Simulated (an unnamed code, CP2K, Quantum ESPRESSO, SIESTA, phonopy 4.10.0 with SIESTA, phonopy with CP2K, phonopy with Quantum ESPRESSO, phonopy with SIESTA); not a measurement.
# Y2NF2 (P-3m1): frozen phonons in the unit cell, part 2 of 3

Is this structure of Y2NF2 (P-3m1) stable at the zone centre, and do the programs agree?

Quantum ESPRESSO 7.5; DFT LDA, scalar-relativistic, plane waves, PseudoDojo norm-conserving pseudopotentials (first level; the others are named where they enter).

So far, highest optical zone-centre mode (no LO-TO term) (cm⁻¹): step 5 (force constants by phonopy, Quantum ESPRESSO LDA (own cell)) 485.

### 7. Forces on displaced atoms, SIESTA LDA DZP

Level of this step: DFT LDA, numerical atomic orbitals (DZP), PseudoDojo norm-conserving pseudopotentials converted to PSML (SIESTA).

Input file forces.py:

```python
import os
import numpy as np
from ase.io import read, write
from ase.units import Rydberg
from ase.calculators.siesta import Siesta
from ase.calculators.siesta.parameters import Species
from glob import glob

def calculator(label):
    return Siesta(label='siesta', directory=label, command='mpirun -n 4 siesta < PREFIX.fdf > PREFIX.out', xc='PW92', basis_set='DZP',
                  energy_shift=0.005 * Rydberg, mesh_cutoff=800 * Rydberg, spin='non-polarized', pseudo_path=os.path.abspath('pseudo'), symlink_pseudos=True,
                  species=[Species(symbol=e, basis_set='DZP', pseudopotential=e + '.psml') for e in ['N', 'Y', 'F']],
                  fdf_arguments={'kgrid.MonkhorstPack': ['12 0 0 0.0', '0 12 0 0.0', '0 0 1 0.0'], 'SCF.DM.Tolerance': 1e-6, 'MaxSCFIterations': 200, 'SCF.MustConverge': True,
                                 'ElectronicTemperature': '0.1 eV', 'SCF.Mixer.Weight': 0.2, 'SCF.Mixer.History': 8, 'Diag.ParallelOverK': True,
                                 'Grid.CellSampling': ['0.5 0.5 0.0', '0.5 0.0 0.5', '0.0 0.5 0.5']})

forces = []
for name in sorted(glob('POSCAR-*')):
    atoms = read(name, format='vasp')
    atoms.calc = calculator(name.replace('POSCAR', 'disp'))
    forces.append(atoms.get_forces())
    print(name, 'energy', round(atoms.get_potential_energy(), 6), 'eV  largest force', round(float(abs(forces[-1]).max()), 5), 'eV/A', flush=True)
np.save('forces.npy', np.array(forces))
```

Input file POSCAR:

```
N  Y  F 
 1.0000000000000000
     3.3901107570197442    0.0000000000000000    0.0000000000000000
    -1.6950553785098721    2.9359220372219932    0.0000000000000000
     0.0000000000000000    0.0000000000000000   20.0000000000000000
 N   Y   F  
   1   2   2
Direct
  0.0000000000000000  0.0000000000000000  0.5000000000000000
  0.3333333333333333  0.6666666666666666  0.5663694000000000
  0.6666666666666666  0.3333333333333333  0.4336306000000000
  0.6666666666666666  0.3333333333333333  0.6269139000000000
  0.3333333333333333  0.6666666666666666  0.3730861000000000
```

Input file displace.py:

```python
import phonopy
from phonopy.interface.calculator import read_crystal_structure, write_supercells_with_displacements

cell, info = read_crystal_structure('POSCAR', interface_mode='vasp')
ph = phonopy.Phonopy(cell, supercell_matrix=[1, 1, 1], primitive_matrix='P')
ph.generate_displacements(distance=0.03, is_diagonal=False)
write_supercells_with_displacements('vasp', ph.supercell, ph.supercells_with_displacements)
ph.save('phonopy_disp.yaml')
print(len(ph.supercells_with_displacements), 'displaced supercells of', len(ph.supercell), 'atoms')
```

Launch:

```
$ python displace.py
$ python forces.py
```

What it wrote:

```text
POSCAR-001 energy -3851.702815 eV  largest force 0.35081 eV/A
POSCAR-002 energy -3851.702809 eV  largest force 0.35062 eV/A
POSCAR-003 energy -3851.703658 eV  largest force 0.29402 eV/A
[...]
POSCAR-007 energy -3851.704075 eV  largest force 0.26934 eV/A
POSCAR-008 energy -3851.704023 eV  largest force 0.27578 eV/A
```

Numbers from this step:

```
net force left over, by displaced cell : 1.40e-4, 2.60e-4, 2.40e-4, 1.20e-4, 2.60e-4, 5.30e-4, 7.40e-4, 4.70e-4 eV/Å
```

The largest force components lie between 0.15 and 0.67 eV/Å.

### 8. Force constants by phonopy, SIESTA LDA DZP

Input file phonons.py:

```python
import numpy as np
import phonopy

ph = phonopy.load('phonopy_disp.yaml', produce_fc=False, is_nac=False)
f = np.load('forces.npy')
ph.forces = f - f.mean(axis=1, keepdims=True)
ph.produce_force_constants()
ph.symmetrize_force_constants()
ph.run_qpoints([[0, 0, 0]])
print('THz', np.round(ph.qpoints.frequencies[0], 3))
ph.set_irreps([0, 0, 0], degeneracy_tolerance=0.05)
ph.show_irreps()
```

Launch:

```
$ python phonons.py
```

What it wrote:

```text
THz [-0.     0.     0.     4.081  4.081  6.418  8.522  8.522  8.684  8.684
 11.419 12.478 14.771 14.771 15.131]

-------------------------------
  Irreducible representations
-------------------------------
q-point: [0. 0. 0.]
Point group: -3m
Point group at q-point: -3m

Original rotation matrices:

     1         2         3         4         5         6
 --------  --------  --------  --------  --------  --------
  1  0  0  -1  0  0   0 -1  0   0  1  0  -1  1  0   1 -1  0
  0  1  0   0 -1  0   1 -1  0  -1  1  0  -1  0  0   1  0  0
  0  0  1   0  0 -1   0  0  1   0  0 -1   0  0  1   0  0 -1

     7         8         9        10        11        12
 --------  --------  --------  --------  --------  --------
  0  1  0   0 -1  0   1 -1  0  -1  1  0  -1  0  0   1  0  0
  1  0  0  -1  0  0   0 -1  0   0  1  0  -1  1  0   1 -1  0
  0  0 -1   0  0  1   0  0 -1   0  0  1   0  0 -1   0  0  1

Transformation matrix:

 1.000  0.000  0.000
 0.000  1.000  0.000
 0.000  0.000  1.000

Rotation matrices after transformation matrix:

     E         i        C3        S6        C3        S6
 --------  --------  --------  --------  --------  --------
  1  0  0  -1  0  0   0 -1  0   0  1  0  -1  1  0   1 -1  0
  0  1  0   0 -1  0   1 -1  0  -1  1  0  -1  0  0   1  0  0
  0  0  1   0  0 -1   0  0  1   0  0 -1   0  0  1   0  0 -1

    C2'       sgd       C2'       sgd       C2'       sgd
 --------  --------  --------  --------  --------  --------
  0  1  0   0 -1  0   1 -1  0  -1  1  0  -1  0  0   1  0  0
  1  0  0  -1  0  0   0 -1  0   0  1  0  -1  1  0   1 -1  0
  0  0 -1   0  0  1   0  0 -1   0  0  1   0  0 -1   0  0  1

Character table:

  1 (  -0.000): Not found. Try adjusting tolerance value in IRREPS.
    ( 3,   0.0) ( 3, 180.0) ( 0,   0.0) ( 0,   0.0) ( 0,   0.0) ( 0,   0.0)
    ( 1, 180.0) ( 1,   0.0) ( 1, 180.0) ( 1,   0.0) ( 1, 180.0) ( 1,   0.0)

  4 (   4.081): Eg
    ( 2,   0.0) ( 2,   0.0) ( 1, 180.0) ( 1, 180.0) ( 1, 180.0) ( 1, 180.0)
    ( 0,   0.0) ( 0,   0.0) ( 0,   0.0) ( 0,   0.0) ( 0,   0.0) ( 0,   0.0)

  6 (   6.418): A1g
    ( 1,   0.0) ( 1,   0.0) ( 1,   0.0) ( 1,   0.0) ( 1,   0.0) ( 1,   0.0)
    ( 1,   0.0) ( 1,   0.0) ( 1,   0.0) ( 1,   0.0) ( 1,   0.0) ( 1,   0.0)

  7 (   8.522): Eg
    ( 2,   0.0) ( 2,   0.0) ( 1, 180.0) ( 1, 180.0) ( 1, 180.0) ( 1, 180.0)
    ( 0,   0.0) ( 0,   0.0) ( 0,   0.0) ( 0,   0.0) ( 0,   0.0) ( 0,   0.0)

  9 (   8.684): Eu
    ( 2,   0.0) ( 2, 180.0) ( 1, 180.0) ( 1,   0.0) ( 1, 180.0) ( 1,   0.0)
    ( 0,   0.0) ( 0,   0.0) ( 0,   0.0) ( 0,   0.0) ( 0,   0.0) ( 0,   0.0)

 11 (  11.419): A2u
    ( 1,   0.0) ( 1, 180.0) ( 1,   0.0) ( 1, 180.0) ( 1,   0.0) ( 1, 180.0)
    ( 1, 180.0) ( 1,   0.0) ( 1, 180.0) ( 1,   0.0) ( 1, 180.0) ( 1,   0.0)

 12 (  12.478): A1g
    ( 1,   0.0) ( 1,   0.0) ( 1,   0.0) ( 1,   0.0) ( 1,   0.0) ( 1,   0.0)
    ( 1,   0.0) ( 1,   0.0) ( 1,   0.0) ( 1,   0.0) ( 1,   0.0) ( 1,   0.0)

 13 (  14.771): Eu
    ( 2,   0.0) ( 2, 180.0) ( 1, 180.0) ( 1,   0.0) ( 1, 180.0) ( 1,   0.0)
    ( 0,   0.0) ( 0,   0.0) ( 0,   0.0) ( 0,   0.0) ( 0,   0.0) ( 0,   0.0)

 15 (  15.131): A2u
    ( 1,   0.0) ( 1, 180.0) ( 1,   0.0) ( 1, 180.0) ( 1,   0.0) ( 1, 180.0)
    ( 1, 180.0) ( 1,   0.0) ( 1, 180.0) ( 1,   0.0) ( 1, 180.0) ( 1,   0.0)
```

Worked out from the results:

| Property | Result |
| --- | --- |
| highest optical zone-centre mode (no LO-TO term) | 504.7 cm⁻¹ |
| lowest optical zone-centre mode | 136.1 cm⁻¹ |

No LO-TO term; unit eigenvectors of the mass-weighted matrix. The modes at Γ (shares of kinetic energy by element, %):

```
mode  frequency (cm⁻¹)  N %  Y %  F %
   1               0.0    6   77   17
   2               0.0    6   77   17
   3               0.0    6   77   17
   4             136.1    0   81   19
   5             136.1    0   81   19
   6             214.1    0   67   33
   7             284.2    0   19   81
   8             284.2    0   19   81
   9             289.7    1   16   83
  10             289.7    1   16   83
  11             380.9   11   10   79
  12             416.2    0   33   67
  13             492.7   93    7    0
  14             492.7   93    7    0
  15             504.7   83   13    5
```

The highest optical mode goes from 485 cm⁻¹ in the first level to 505 cm⁻¹ in the same cell.

### 9. The two compared: Quantum ESPRESSO LDA PseudoDojo 72 (own cell) and SIESTA LDA DZP

Modes are matched by rank at each shared wavevector, so modes of unlike symmetry can be paired where their order differs.

Worked out from the results:

* root-mean-square difference: 14.3 cm⁻¹
* largest difference: 19.94 cm⁻¹

Mode numbers are those of the first run; the acoustic modes at Γ are left out. Frequencies side by side, by row:

```
q (reciprocal lattice)  mode  Quantum ESPRESSO LDA PseudoDojo 72 (own cell) (cm⁻¹)  SIESTA LDA DZP (cm⁻¹)
                 0 0 0     4                                                 134.1                  136.1
                 0 0 0     5                                                 134.1                  136.1
                 0 0 0     6                                                 211.8                  214.1
                 0 0 0     7                                                 267.7                  284.2
                 0 0 0     8                                                 267.7                  284.2
                 0 0 0     9                                                 273.4                  289.7
                 0 0 0    10                                                 273.4                  289.7
                 0 0 0    11                                                 370.2                  380.9
                 0 0 0    12                                                 403.4                  416.2
                 0 0 0    13                                                 474.1                  492.7
                 0 0 0    14                                                 474.1                  492.7
                 0 0 0    15                                                 484.8                  504.7
```

The largest difference on the solved modes is 19.9 cm⁻¹, 4.1 % of the first level's highest frequency, between 485 and 505 cm⁻¹ as paired by rank.

### 10. Atoms to rest in the given cell, CP2K LDA DZVP-MOLOPT-SR-GTH

The cell is kept, and the atoms are brought to rest at this level, so that the force constants belong to its own geometry. Gaussian orbitals (DZVP-MOLOPT-SR-GTH) carry the states and a plane-wave grid the density; both limit the forces.

This step: DFT LDA, Gaussian and plane waves, DZVP-MOLOPT-SR-GTH basis, GTH pseudopotentials (CP2K 2026.2).

Input file relax.py:

```python
import os
import numpy as np
from ase.io import read, write
from ase.units import Rydberg
from ase.calculators.cp2k import CP2K
from ase.constraints import FixSymmetry
from ase.optimize import BFGS

INP = '''&FORCE_EVAL
 &DFT
  &XC
   &XC_FUNCTIONAL PADE
   &END
  &END
  &MGRID
   REL_CUTOFF 60
  &END
  &QS
   EPS_DEFAULT 1E-12
  &END
  &KPOINTS
   SCHEME MONKHORST-PACK 12 12 1
   GAMMA_CENTERED T
  &END
  &SCF
   EPS_SCF 2E-8
   SCF_GUESS ATOMIC
   ADDED_MOS 10
   &DIAGONALIZATION
   &END
   &MIXING
    METHOD BROYDEN_MIXING
    ALPHA 0.2
    NBUFFER 10
   &END
   &SMEAR
    METHOD FERMI_DIRAC
    ELECTRONIC_TEMPERATURE 1160
   &END
  &END
 &END
&END'''

def calculator(label):
    return CP2K(command='mpirun -n 4 cp2k.psmp -s', label=label, xc=None, basis_set='DZVP-MOLOPT-SR-GTH', basis_set_file='BASIS_MOLOPT',
                potential_file='GTH_POTENTIALS', pseudo_potential='GTH-PADE', cutoff=1200 * Rydberg, max_scf=200,
                stress_tensor=False, print_level='MEDIUM', inp=INP)

atoms = read('POSCAR')
atoms.set_constraint(FixSymmetry(atoms, symprec=1e-3))
atoms.calc = calculator('relax')
opt = BFGS(atoms, trajectory='relax.traj')
if not opt.run(fmax=0.002, steps=80):
    raise RuntimeError('relaxation not converged')
print('cell', atoms.cell.cellpar().round(4), 'volume per atom', round(atoms.get_volume() / len(atoms), 4))
```

Input file POSCAR:

```
N  Y  F 
 1.0000000000000000
     3.3901107570197442    0.0000000000000000    0.0000000000000000
    -1.6950553785098721    2.9359220372219932    0.0000000000000000
     0.0000000000000000    0.0000000000000000   20.0000000000000000
 N   Y   F  
   1   2   2
Direct
  0.0000000000000000  0.0000000000000000  0.5000000000000000
  0.3333333333333333  0.6666666666666666  0.5657872000000000
  0.6666666666666666  0.3333333333333333  0.4342128000000000
  0.6666666666666666  0.3333333333333333  0.6263408000000000
  0.3333333333333333  0.6666666666666666  0.3736592000000001
```

Launch:

```
$ python relax.py
```

What it wrote:

```text
[clock times left out]
Step          Energy          fmax
BFGS:    0    -3687.137439        0.044237
BFGS:    1    -3687.137517        0.043028
BFGS:    2    -3687.137986        0.030196
BFGS:    3    -3687.138020        0.022061
BFGS:    4    -3687.138044        0.001385
cell [  3.3901   3.3901  20.      90.      90.     120.    ] volume per atom 39.8124
```

Step by step:

```
step  energy less that of the first step (eV)  largest force (eV/Å)
   1                                   0.0000                0.0442
   2                                  -0.0001                0.0430
   3                                  -0.0005                0.0302
   4                                  -0.0006                0.0221
   5                                  -0.0006                0.0014
```

The atoms that moved most (Å):

```
atom     dx     dy      dz  length
  F4  0.000  0.000  -0.011   0.011
  F5  0.000  0.000   0.011   0.011
```

Final coordinates:

```cif
data_structure
_symmetry_space_group_name_H-M 'P 1'
_symmetry_Int_Tables_number 1
_cell_length_a 3.3901
_cell_length_b 3.3901
_cell_length_c 20.0000
_cell_angle_alpha 90.000
_cell_angle_beta 90.000
_cell_angle_gamma 120.000
_cell_volume 199.06
loop_
_atom_site_label
_atom_site_type_symbol
_atom_site_fract_x
_atom_site_fract_y
_atom_site_fract_z
_atom_site_occupancy
N1 N 0.00000 0.00000 0.50000 1
Y2 Y 0.33333 0.66667 0.56556 1
Y3 Y 0.66667 0.33333 0.43444 1
F4 F 0.66667 0.33333 0.62581 1
F5 F 0.33333 0.66667 0.37419 1
```

The free energy falls by 0.1 meV an atom, and the optimiser's largest gradient ends at 0.001 eV/Å.

### 11. Displaced cells, CP2K LDA DZVP-MOLOPT-SR-GTH

Input file forces.py:

```python
import os
import numpy as np
from ase.io import read, write
from ase.units import Rydberg
from ase.calculators.cp2k import CP2K
from glob import glob

INP = '''&FORCE_EVAL
 &DFT
  &XC
   &XC_FUNCTIONAL PADE
   &END
  &END
  &MGRID
   REL_CUTOFF 60
  &END
  &QS
   EPS_DEFAULT 1E-12
  &END
  &KPOINTS
   SCHEME MONKHORST-PACK 12 12 1
   GAMMA_CENTERED T
  &END
  &SCF
   EPS_SCF 2E-8
   SCF_GUESS ATOMIC
   ADDED_MOS 10
   &DIAGONALIZATION
   &END
   &MIXING
    METHOD BROYDEN_MIXING
    ALPHA 0.2
    NBUFFER 10
   &END
   &SMEAR
    METHOD FERMI_DIRAC
    ELECTRONIC_TEMPERATURE 1160
   &END
  &END
 &END
&END'''

def calculator(label):
    return CP2K(command='mpirun -n 4 cp2k.psmp -s', label=label, xc=None, basis_set='DZVP-MOLOPT-SR-GTH', basis_set_file='BASIS_MOLOPT',
                potential_file='GTH_POTENTIALS', pseudo_potential='GTH-PADE', cutoff=1200 * Rydberg, max_scf=200,
                stress_tensor=False, print_level='MEDIUM', inp=INP)

forces = []
for name in sorted(glob('POSCAR-*')):
    atoms = read(name, format='vasp')
    atoms.calc = calculator(name.replace('POSCAR', 'disp'))
    forces.append(atoms.get_forces())
    print(name, 'energy', round(atoms.get_potential_energy(), 6), 'eV  largest force', round(float(abs(forces[-1]).max()), 5), 'eV/A', flush=True)
    atoms.calc.close()
np.save('forces.npy', np.array(forces))
```

Input file POSCAR:

```
N  Y  F 
 1.0000000000000000
     3.3901107570197442    0.0000000000000000    0.0000000000000000
    -1.6950553785098721    2.9359220372219932    0.0000000000000000
     0.0000000000000000    0.0000000000000000   20.0000000000000000
 N   Y   F  
   1   2   2
Direct
  0.0000000000000000  0.0000000000000000  0.5000000000000000
  0.3333333333333333  0.6666666666666666  0.5655641000000000
  0.6666666666666666  0.3333333333333333  0.4344359000000000
  0.6666666666666666  0.3333333333333333  0.6258078000000000
  0.3333333333333333  0.6666666666666666  0.3741922000000000
```

displace.py is that of step 7.

Launch:

```
$ python displace.py
$ python forces.py
```

What it wrote:

```text
POSCAR-001 energy -3687.13325 eV  largest force 0.31864 eV/A
POSCAR-002 energy -3687.133171 eV  largest force 0.32376 eV/A
POSCAR-003 energy -3687.134107 eV  largest force 0.26257 eV/A
[...]
POSCAR-007 energy -3687.134543 eV  largest force 0.25591 eV/A
POSCAR-008 energy -3687.133943 eV  largest force 0.27788 eV/A
```

Hardware: 4 MPI ranks.

Numbers from this step:

```
net force left over, by displaced cell : 4.30e-4, 5.20e-4, 2.00e-5, 1.00e-5, 6.00e-5, 0.00324, 0.00694, 0.01651 eV/Å
```

The largest force components lie between 0.13 and 0.64 eV/Å.

[end of part 2 of 3]

[Host names and launcher messages were left out of these logs when they were recorded.]

[Logs are printed without paths, hosts, clocks, repeated set-up lines and the standing remarks that a program may print on its own settings, such as how far it seeks lower states.]

[Hosts, paths, dates, database ids (printed as entryN), source tags and the programs' standing remarks are cut or masked in the printed files.]
